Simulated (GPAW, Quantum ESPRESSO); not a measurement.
# Zn K ELNES/XANES of ZnCu (Pm-3m) from DFT

Do two independent programs agree on the Zn K edge of ZnCu (Pm-3m)? The same cell and functional are run with XSpectra and with GPAW.

Calculated with Quantum ESPRESSO 7.5; core-hole supercells, plane-wave PAW PBE (first program; GPAW 26.7.0 follows as the second).

Report form: the programs' logs are mostly left out.

## (1) The structure

It takes space group Pm-3m (No. 221, cubic). The conventional cell has a = 2.945 Å, b = 2.945 Å, c = 2.945 Å, α = 90.00°, β = 90.00°, γ = 90.00°. Nearest to Zn lie 8 Cu at 2.55 Å. Nearest to Cu lie 8 Zn at 2.55 Å. Farther neighbours are not listed.

## (2) Ground state of the crystal (Quantum ESPRESSO)

A plain self-consistent run shows whether there is a gap, which decides the set-up of the core-hole run.

The PAW data sets are made with ld1.x, with reconstruction data.

scf.in

```
&control
   calculation='scf', prefix='x', pseudo_dir='../pp', outdir='tmp', tprnfor=.true.
/
&system
   ibrav=0, nat=2, ntyp=2, nbnd=16
   ecutwfc=62, ecutrho=400
   occupations='smearing', smearing='mv', degauss=0.015
/
&electrons
   conv_thr=2.0e-08, electron_maxstep=120
   mixing_beta=0.5
/
ATOMIC_SPECIES
Zn3 1.0 Zn.pbe-dn-kjpaw.UPF
Cu 1.0 Cu.pbe-dn-kjpaw.UPF
CELL_PARAMETERS angstrom
  2.94500000 0.00000000 0.00000000
  0.00000000 2.94500000 0.00000000
  0.00000000 0.00000000 2.94500000
ATOMIC_POSITIONS crystal
Zn3  0.50000000 0.50000000 0.50000000
Cu   0.00000000 0.00000000 0.00000000
K_POINTS automatic
9 9 9 0 0 0
```

Command:

```
> OMP_NUM_THREADS=1 mpirun --oversubscribe --bind-to none -np 4 pw.x -nk 4 -in scf.in > scf.out
```

The job ended after 4.7 s (4 MPI ranks of Arm Neoverse V2, shared host; peak memory 0.08 GiB; 18 s of CPU time).

Absorbing atoms carry a label of their own (element plus a letter or digit), as the spectrum program needs them as separate species.

The mesh shows no gap, so the system is treated as a metal and the core electron is put at the Fermi level (neutral cell).

## (3) Spectrum without a core hole, Zn atom 1 (Quantum ESPRESSO)

Without a hole the spectrum is the empty density of states of the right symmetry on the absorber, weighted by matrix elements. It needs only the small cell and serves as the baseline.

The absorber has 8 Cu at 2.55 Å and 6 Zn at 2.94 Å (cube and octahedron, as in bcc, site symmetry m-3m).

xspectra.in

```
&input_xspectra
   calculation='xanes_dipole', edge='K'
   prefix='x', outdir='tmp', xiabs=1, xe0=12.6979
   xonly_plot=.false., x_save_file='xanes.sav'
   xniter=3000, xcheck_conv=20, xerror=0.005
   xcoordcrys=.false., xepsilon(1)=1, xepsilon(2)=0, xepsilon(3)=0
/
&plot
   xnepoint=199, xemin=-10, xemax=45, terminator=.true., cut_occ_states=.true.
   xgamma=0.83
/
&pseudos
   filecore='../Zn.wfc'
/
&cut_occ
   cut_desmooth=0.1, cut_stepl=0.05, cut_stepu=0.05, cut_ierror=1e-5
/
8 8 8 0 0 0
```

Command:

```
> OMP_NUM_THREADS=1 mpirun --oversubscribe --bind-to none -np 4 xspectra.x -nk 4 -in xspectra.in > xspectra.out
```

Elapsed: 14 s, on 4 MPI ranks; peak memory 0.08 GiB; 55 s of CPU time.

The Zn K spectrum, Zn atom 1, no core hole (energy from the energy zero of the input (xe0, at the border of filled and empty states); intensity scaled to a mean of 1 over the first 20 eV; the points at xe0, where the cut of filled states can leave a spike, are interpolated):

```csv
E (eV),intensity
-2.0,0.07
-1.5,0.09
-1.0,0.11
-0.5,0.14
0.0,0.21
0.5,0.28
1.0,0.35
1.5,0.40
2.0,0.41
2.5,0.44
3.0,0.49
3.5,0.55
4.0,0.63
4.5,0.70
5.0,0.77
5.5,0.86
6.0,0.92
6.5,0.96
7.0,1.01
7.5,1.05
8.0,1.09
8.5,1.11
9.0,1.13
9.5,1.12
10.0,1.08
10.5,1.07
11.0,1.10
11.5,1.19
12.0,1.23
12.5,1.16
13.0,1.12
13.5,1.15
14.0,1.23
14.5,1.42
15.0,1.56
15.5,1.59
16.0,1.58
16.5,1.46
17.0,1.28
17.5,1.19
18.0,1.16
18.5,1.13
19.0,1.11
19.5,1.11
20.0,1.14
20.5,1.09
21.0,1.03
21.5,1.00
22.0,0.99
22.5,0.99
23.0,1.01
23.5,1.10
24.0,1.26
24.5,1.36
25.0,1.31
25.5,1.25
26.0,1.23
26.5,1.22
27.0,1.20
27.5,1.16
28.0,1.16
28.5,1.19
29.0,1.21
29.5,1.22
30.0,1.27
30.5,1.35
31.0,1.44
31.5,1.46
32.0,1.47
```

Main maxima below 30 eV (height): 9.2 eV (1.13), 11.9 eV (1.23), 15.6 eV (1.59), 20.0 eV (1.14) and 24.4 eV (1.36). A K edge sees empty p states on the absorber.

## (4) Reference energy of the supercell (Quantum ESPRESSO)

The photon energy needs a difference of total energies, so the cell and mesh of the coming hole run are first run without a hole.

scf.in

```
&control
   calculation='scf', prefix='x', pseudo_dir='../pp', outdir='tmp', tprnfor=.true.
/
&system
   ibrav=0, nat=16, ntyp=2, nbnd=114
   ecutwfc=62, ecutrho=400
   occupations='smearing', smearing='mv', degauss=0.015
/
&electrons
   conv_thr=1.6e-07, electron_maxstep=120
   mixing_beta=0.5
/
ATOMIC_SPECIES
Zn 1.0 Zn.pbe-dn-kjpaw.UPF
Cu 1.0 Cu.pbe-dn-kjpaw.UPF
CELL_PARAMETERS angstrom
  5.89000000 0.00000000 0.00000000
  0.00000000 5.89000000 0.00000000
  0.00000000 0.00000000 5.89000000
ATOMIC_POSITIONS crystal
Zn   0.25000000 0.25000000 0.25000000
Zn   0.25000000 0.25000000 0.75000000
Zn   0.25000000 0.75000000 0.25000000
Zn   0.75000000 0.25000000 0.25000000
Zn   0.25000000 0.75000000 0.75000000
Zn   0.75000000 0.25000000 0.75000000
Zn   0.75000000 0.75000000 0.25000000
Zn   0.75000000 0.75000000 0.75000000
Cu   0.00000000 0.00000000 0.00000000
Cu   0.00000000 0.00000000 0.50000000
Cu   0.00000000 0.50000000 0.00000000
Cu   0.50000000 0.00000000 0.00000000
Cu   0.00000000 0.50000000 0.50000000
Cu   0.50000000 0.00000000 0.50000000
Cu   0.50000000 0.50000000 0.00000000
Cu   0.50000000 0.50000000 0.50000000
K_POINTS automatic
5 5 5 0 0 0
```

Command:

```
> OMP_NUM_THREADS=1 mpirun --oversubscribe --bind-to none -np 4 pw.x -nk 4 -in scf.in > scf.out
```

Run time: 2.1 min. Hardware: 4 MPI ranks; peak memory 0.42 GiB; 8.2 min of CPU time.

Reference energy: -751263.915 eV with the cores included.

## (5) The atom with a core hole (Quantum ESPRESSO)

The frozen core must hold the hole, so the absorber gets a data set of its own.

Zn.pbe-dn-kjpaw-1sch.ld1.in

```
&input
   title='Zn', zed=30., rel=1, iswitch=3, dft='PBE',
   config='1s1 2s2 2p6 3s2 3p6 4s2 4p1 3d10'
/
&inputp
   file_pseudopw='Zn.pbe-dn-kjpaw-1sch.UPF', author='',
   lpaw=.true.,
   pseudotype=3,
   lloc=-1,
   rcloc=1.9,
   which_augfun='PSQ',
   rmatch_augfun_nc=.true.,
   nlcc=.true.,
   new_core_ps=.true.,
   rcore=1.0,
   tm=.true.,
   zval=13,
   lgipaw_reconstruction=.true., use_paw_as_gipaw=.true.
/
6
4S  1  0  2.00  0.00  1.08  2.20  0.0
4S  1  0  0.00  6.10  1.08  2.20  0.0
4P  2  1  1.00  0.00  1.08  2.20  0.0
4P  2  1  0.00  6.30  1.08  2.20  0.0
3D  3  2  10.00  0.00  1.08  1.70  0.0
3D  3  2  0.00  -0.80  1.08  1.70  0.0
```

Command:

```
> ld1.x < Zn.pbe-dn-kjpaw-1sch.ld1.in > Zn.pbe-dn-kjpaw-1sch.ld1.out
```

Elapsed: 0.7 s, on 1 MPI rank; peak memory 0.12 GiB.

Removing the core electron and adding it to the valence shell costs the free atom 9695.0 eV.

## (6) Supercell with XCH, Zn atom 1 (Quantum ESPRESSO)

The holes are 5.9 Å apart. The excited electron is kept in the cell, where it fills the lowest empty states and screens the hole.

scf.in, as its differences from that of step 4:

```diff
@@ -4,3 +4,3 @@
 &system
-   ibrav=0, nat=16, ntyp=2, nbnd=114
+   ibrav=0, nat=16, ntyp=3, nbnd=115
    ecutwfc=62, ecutrho=400
@@ -13,2 +13,3 @@
 ATOMIC_SPECIES
+Zn0 1.0 Zn.pbe-dn-kjpaw-1sch.UPF
 Zn 1.0 Zn.pbe-dn-kjpaw.UPF
@@ -20,3 +21,3 @@
 ATOMIC_POSITIONS crystal
-Zn   0.25000000 0.25000000 0.25000000
+Zn0  0.25000000 0.25000000 0.25000000
 Zn   0.25000000 0.25000000 0.75000000
```

Command:

```
> OMP_NUM_THREADS=1 mpirun --oversubscribe --bind-to none -np 4 pw.x -nk 4 -in scf.in > scf.out
```

It took 2.3 min on 4 MPI ranks; peak memory 0.43 GiB; 9.3 min of CPU time.

Energy with the hole: -741567.817 eV, cores included.

## (7) Spectrum with XCH, Zn atom 1 (Quantum ESPRESSO)

The Lanczos recursion gives the spectrum without computing empty bands; each polarisation needs a run of its own on the full k mesh. xe0 is set between filled and empty states, and states below it are cut, here at the Fermi level, which holds the excited electron. The file of filecore holds the core orbital, taken from the hole-free data set.

xspectra.in, as its differences from that of step 3:

```diff
@@ -2,3 +2,3 @@
    calculation='xanes_dipole', edge='K'
-   prefix='x', outdir='tmp', xiabs=1, xe0=12.6979
+   prefix='x', outdir='tmp', xiabs=1, xe0=12.8901
    xonly_plot=.false., x_save_file='xanes.sav'
@@ -17,2 +17,2 @@
 /
-8 8 8 0 0 0
+4 4 4 0 0 0
```

Command:

```
> OMP_NUM_THREADS=1 mpirun --oversubscribe --bind-to none -np 4 xspectra.x -nk 4 -in xspectra.in > xspectra.out
```

Elapsed: 95 s, on 4 MPI ranks; peak memory 0.24 GiB; 6.3 min of CPU time.

The Zn K spectrum, Zn atom 1, excited-electron core hole (neutral cell) (energy from the energy zero of the input (xe0, at the border of filled and empty states); intensity scaled to a mean of 1 over the first 20 eV; the points at xe0, where the cut of filled states can leave a spike, are interpolated):

```csv
E (eV),intensity
-2.00,0.09
-1.25,0.12
-0.50,0.19
0.25,0.33
1.00,0.47
1.75,0.51
2.50,0.56
3.25,0.69
4.00,0.86
4.75,0.98
5.50,1.09
6.25,1.13
7.00,1.17
7.75,1.18
8.50,1.17
9.25,1.09
10.00,1.01
10.75,1.10
11.50,1.20
12.25,1.05
13.00,1.07
13.75,1.29
14.50,1.50
15.25,1.28
16.00,1.15
16.75,0.99
17.50,0.99
18.25,0.99
19.00,0.95
19.75,0.90
20.50,0.85
21.25,0.83
22.00,0.86
22.75,0.92
23.50,1.12
24.25,1.21
25.00,1.16
25.75,1.06
26.50,1.00
27.25,0.98
28.00,1.01
28.75,1.04
29.50,1.23
30.25,1.39
31.00,1.29
31.75,1.18
```

Main maxima below 30 eV (height): 7.5 eV (1.18), 11.4 eV (1.22), 14.4 eV (1.52), 18.1 eV (1.00) and 24.2 eV (1.22). 

The total-energy difference is 9696.10 eV. One term is added: -30.96 eV, since the hole is spin-paired here and a spin-polarised one costs that much less in the free atom (computed apart). The photon energy is then 9665.14 eV. The tabulated edge of the element is 9659 eV. The functional leaves an error of a few eV in such absolute values.

## (8) Quadrupole spectrum with XCH, Zn atom 1 (Quantum ESPRESSO)

Pre-edge features of transition metals can come from s→d transitions, which the dipole operator misses, so the quadrupole term is computed on the same field.

Changed against the first core-hole run: operator from dipole to quadrupole.

xspectra.in

```
&input_xspectra
   calculation='xanes_quadrupole', edge='K'
   prefix='x', outdir='tmp', xiabs=1, xe0=12.8901
   xonly_plot=.false., x_save_file='xanes.sav'
   xniter=3000, xcheck_conv=20, xerror=0.005
   xcoordcrys=.false., xepsilon(1)=1, xepsilon(2)=0, xepsilon(3)=0
   xkvec(1)=0, xkvec(2)=1, xkvec(3)=0
/
&plot
   xnepoint=109, xemin=-8, xemax=22, terminator=.true., cut_occ_states=.true.
   xgamma=0.83
/
&pseudos
   filecore='../Zn.wfc'
/
&cut_occ
   cut_desmooth=0.1, cut_stepl=0.05, cut_stepu=0.05, cut_ierror=1e-5
/
4 4 4 0 0 0
```

Wall time 67 s (4 MPI ranks); peak memory 0.24 GiB.

Dipole and quadrupole parts on one scale (eps x, k y):

```csv
E (eV),dipole,quadrupole × 20
-3.0,0.07,0.00
-2.0,0.09,0.00
-1.0,0.14,0.00
0.0,0.28,0.01
1.0,0.47,0.01
2.0,0.52,0.02
3.0,0.63,0.02
4.0,0.86,0.02
5.0,1.03,0.02
6.0,1.12,0.02
7.0,1.17,0.02
8.0,1.17,0.02
9.0,1.13,0.02
10.0,1.01,0.02
11.0,1.16,0.03
12.0,1.10,0.03
13.0,1.07,0.03
14.0,1.40,0.02
15.0,1.36,0.02
16.0,1.15,0.02
17.0,0.97,0.02
18.0,1.00,0.03
19.0,0.95,0.03
20.0,0.88,0.04
21.0,0.83,0.04
22.0,0.86,0.04
```

## (9) The field without a hole (GPAW)

The second program starts from its own ground state, on the same cell and functional.

scf.py

```python
import numpy as np
from ase import Atoms
from ase.parallel import parprint, paropen
from gpaw import GPAW, PW, FermiDirac, Mixer, MixerDif, setup_paths
from gpaw.test import gen
setup_paths.insert(0, '.')
gen('Zn', name='nch1s', xcname='PBE', corehole=(1, 0, 0), write_xml=True)
from gpaw.mpi import world
world.barrier()

atoms = Atoms('ZnCu',
    cell=[[2.945, 0, 0],
     [0, 2.945, 0],
     [0, 0, 2.945]],
    scaled_positions=[[0.5, 0.5, 0.5],
     [0, 0, 0]],
    pbc=True)
atoms.calc = calc = GPAW(legacy_gpaw=True, mode=PW(500), xc='PBE', setups={0: 'nch1s'},
    kpts={'size': (8, 8, 8), 'gamma': True}, occupations=FermiDirac(0.05),
    charge=0, mixer=Mixer(0.1, 5, 50), maxiter=150,
    convergence={'density': 0.0001}, txt='scf.txt')
energy = atoms.get_potential_energy() + calc.get_reference_energy()
ef = calc.get_fermi_level()
out = dict(energy=energy, fermi=ef, forces=atoms.get_forces().tolist())
parprint(f'all-electron energy {energy:.4f} eV, Fermi level {ef:.4f} eV')
ev = np.array([[calc.get_eigenvalues(k, s) for k in range(len(calc.get_ibz_k_points()))] for s in range(calc.get_number_of_spins())])
out['homo'], out['lumo'], out['counts'] = ev[ev < ef].max(), ev[ev > ef].min(), sorted(set((ev < ef).sum((0, 2)).tolist()))
out['filled'] = (ev[:, 0] < ef).sum(1).tolist()
import json
with paropen('out.json', 'w') as f:
    json.dump(out, f)
```

Command:

```
> OMP_NUM_THREADS=1 mpirun -n 4 gpaw python scf.py
```

The mesh shows no gap, so the system is treated as a metal and the core electron is put at the Fermi level (neutral cell).

## (10) Spectrum without a core hole, Zn atom 1 (GPAW)

Without a hole the spectrum is the empty density of states of the right symmetry on the absorber, weighted by matrix elements. It needs only the small cell and serves as the baseline. The data set with a hole of occupation 0 only carries the core orbital.

xas.py

```python
import numpy as np
from ase import Atoms
from ase.parallel import parprint, paropen
from gpaw import GPAW, PW, FermiDirac, Mixer, MixerDif, setup_paths
from gpaw.test import gen
setup_paths.insert(0, '.')
gen('Zn', name='nch1s', xcname='PBE', corehole=(1, 0, 0), write_xml=True)
from gpaw.mpi import world
world.barrier()

atoms = Atoms('ZnCu',
    cell=[[2.945, 0, 0],
     [0, 2.945, 0],
     [0, 0, 2.945]],
    scaled_positions=[[0.5, 0.5, 0.5],
     [0, 0, 0]],
    pbc=True)
atoms.calc = calc = GPAW(legacy_gpaw=True, mode=PW(500), xc='PBE', setups={0: 'nch1s'},
    kpts={'size': (11, 11, 11), 'gamma': True}, occupations=FermiDirac(0.1),
    charge=0, mixer=Mixer(0.1, 5, 50), maxiter=150,
    convergence={'density': 0.0001}, txt='scf.txt')
energy = atoms.get_potential_energy() + calc.get_reference_energy()
ef = calc.get_fermi_level()
out = dict(energy=energy, fermi=ef, forces=atoms.get_forces().tolist())
parprint(f'all-electron energy {energy:.4f} eV, Fermi level {ef:.4f} eV')
ev = np.array([[calc.get_eigenvalues(k, s) for k in range(len(calc.get_ibz_k_points()))] for s in range(calc.get_number_of_spins())])
out['homo'], out['lumo'], out['counts'] = ev[ev < ef].max(), ev[ev > ef].min(), sorted(set((ev < ef).sum((0, 2)).tolist()))
out['filled'] = (ev[:, 0] < ef).sum(1).tolist()

from ase.units import Ha
from gpaw.xas import dipole_matrix_elements
nb = int(calc.get_number_of_electrons() / 2) + 19
top = nb
nscf = calc.fixed_density(kpts={'size': (10, 10, 10), 'gamma': True},
    convergence={'eigenstates': 1.0}, txt='nscf.txt')
nscf.diagonalize_full_hamiltonian(nbands=nb)
cell = atoms.cell.array
ops = [cell.T @ U.T @ np.linalg.inv(cell.T) for U in nscf.wfs.kd.symmetry.op_scc]
E = np.arange(-25, 34, 0.1)
fwhm = np.interp(E, [4, 25], [1.67, 3.5])
Y, X, zero, highest = 0, 0, 1e9, 1e9
for spin in range(nscf.get_number_of_spins()):
    wfs = nscf.wfs
    A = dipole_matrix_elements(wfs.setups[0])
    eps = np.zeros((wfs.kd.nibzkpts, nb))
    d = np.zeros((3, A.shape[1], wfs.kd.nibzkpts, nb), complex)
    for kpt in wfs.kpt_u:
        if kpt.s == spin and 0 in kpt.P_ani:
            eps[kpt.k] = kpt.eps_n * Ha
            d[:, :, kpt.k] = (kpt.weight * wfs.nspins / 2) ** 0.5 * np.inner(A, kpt.P_ani[0])
    world.sum(eps)
    world.sum(d)
    T = np.einsum('amkn,bmkn->abkn', d, d.conj()).real
    T = sum(np.einsum('ai,ijkn,bj->abkn', R, T, R) for R in ops) / len(ops)
    empty = eps > ef
    zero, highest = min(zero, eps[empty].min()), min(highest, eps[:, top - 1].min())
    lines = [(eps, T, empty)] if spin == 0 else lines + [(eps, T, empty)]
for eps, T, empty in lines:
    f = np.einsum('aakn->akn', T).reshape(3, -1)
    x = eps.ravel() - zero
    w = np.interp(x, E, fwhm) / 2.35482
    g = np.exp(-0.5 * ((E[:, None] - x) / w) ** 2) / (w * (2 * np.pi) ** 0.5)
    Y = Y + (f * empty.ravel()) @ g.T
    X = X + (f * ~empty.ravel()) @ g.T
out.update(E=E.round(2).tolist(), xas=Y.tolist(), xes=X.tolist(), zero=zero, valid=highest - zero, nk=len(eps), nb=nb)
for i in range(0, len(E), 10):
    parprint(f'{E[i]:7.2f}', *(f'{v:10.3e}' for v in Y[:, i]))
import json
with paropen('out.json', 'w') as f:
    json.dump(out, f)
```

Command:

```
> OMP_NUM_THREADS=1 mpirun -n 4 gpaw python xas.py
```

The Zn K spectrum, Zn atom 1, no core hole (energy from the lowest empty level; intensity scaled to a mean of 1 over the first 20 eV):

```csv
E (eV),intensity
-2.00,0.00
-1.25,0.03
-0.50,0.17
0.25,0.36
1.00,0.40
1.75,0.37
2.50,0.46
3.25,0.54
4.00,0.62
4.75,0.76
5.50,0.91
6.25,1.05
7.00,1.13
7.75,1.14
8.50,1.15
9.25,1.16
10.00,1.13
10.75,1.10
11.50,1.11
12.25,1.12
13.00,1.14
13.75,1.24
14.50,1.38
15.25,1.46
16.00,1.46
16.75,1.37
17.50,1.24
18.25,1.09
19.00,0.97
19.75,0.89
20.50,0.87
21.25,0.89
22.00,0.92
22.75,0.94
23.50,0.97
24.25,1.00
25.00,1.03
25.75,1.05
26.50,1.04
27.25,1.02
28.00,1.00
28.75,1.00
29.50,1.03
30.25,1.08
31.00,1.14
31.75,1.18
```

Main maxima below 30 eV (height): 0.8 eV (0.41), 9.0 eV (1.16), 15.6 eV (1.47) and 26.0 eV (1.05). 

The same matrix elements for filled bands give the Zn K emission of Zn atom 1 (ground-state approximation; energy from the lowest empty level, largest value 1):

```csv
E (eV),emission
-24.00,0.00
-23.25,0.00
-22.50,0.00
-21.75,0.00
-21.00,0.00
-20.25,0.00
-19.50,0.00
-18.75,0.00
-18.00,0.00
-17.25,0.00
-16.50,0.00
-15.75,0.00
-15.00,0.00
-14.25,0.00
-13.50,0.00
-12.75,0.00
-12.00,0.00
-11.25,0.00
-10.50,0.01
-9.75,0.03
-9.00,0.08
-8.25,0.17
-7.50,0.24
-6.75,0.27
-6.00,0.32
-5.25,0.46
-4.50,0.75
-3.75,1.00
-3.00,0.84
-2.25,0.65
-1.50,0.71
-0.75,0.63
0.00,0.30
0.75,0.06
1.50,0.01
2.25,0.00
3.00,0.00
```

Emission maxima: -3.6 eV (1.00) and -1.2 eV (0.72).

## (11) Supercell without a hole, the energy reference (GPAW)

Total energies of two programs can't be mixed, so the cell and mesh of GPAW's hole run get a reference energy of their own.

scf.py, as its differences from that of step 9:

```diff
@@ -10,11 +10,25 @@
 
-atoms = Atoms('ZnCu',
-    cell=[[2.945, 0, 0],
-     [0, 2.945, 0],
-     [0, 0, 2.945]],
-    scaled_positions=[[0.5, 0.5, 0.5],
-     [0, 0, 0]],
+atoms = Atoms('Zn8Cu8',
+    cell=[[5.89, 0, 0],
+     [0, 5.89, 0],
+     [0, 0, 5.89]],
+    scaled_positions=[[0.25, 0.25, 0.25],
+     [0.25, 0.25, 0.75],
+     [0.25, 0.75, 0.25],
+     [0.75, 0.25, 0.25],
+     [0.25, 0.75, 0.75],
+     [0.75, 0.25, 0.75],
+     [0.75, 0.75, 0.25],
+     [0.75, 0.75, 0.75],
+     [0, 0, 0],
+     [0, 0, 0.5],
+     [0, 0.5, 0],
+     [0.5, 0, 0],
+     [0, 0.5, 0.5],
+     [0.5, 0, 0.5],
+     [0.5, 0.5, 0],
+     [0.5, 0.5, 0.5]],
     pbc=True)
 atoms.calc = calc = GPAW(legacy_gpaw=True, mode=PW(500), xc='PBE', setups={0: 'nch1s'},
-    kpts={'size': (8, 8, 8), 'gamma': True}, occupations=FermiDirac(0.05),
+    kpts={'size': (4, 4, 4), 'gamma': True}, occupations=FermiDirac(0.1),
     charge=0, mixer=Mixer(0.1, 5, 50), maxiter=150,
```

Command:

```
> OMP_NUM_THREADS=1 mpirun -n 4 gpaw python scf.py
```

Reference energy: -751102.649 eV with the cores included.

(Part 1 of 2 ends here.)

[Logs are printed without paths, hosts, clocks, repeated set-up lines and the standing remarks that a program may print on its own settings, such as how far it seeks lower states.]

[Hosts, paths, dates, database ids (printed as entryN), source tags and the programs' standing remarks are cut or masked in the printed files.]

[Lists of maxima count a maximum above −3 eV only where it reaches 4 % of the highest in the window and stands out from its surroundings by 2 % of it (1.5 % where it reaches 55 %); shoulders and weaker maxima are passed over, and of the rest the first, up to two pre-edge ones and the few strongest are named.]
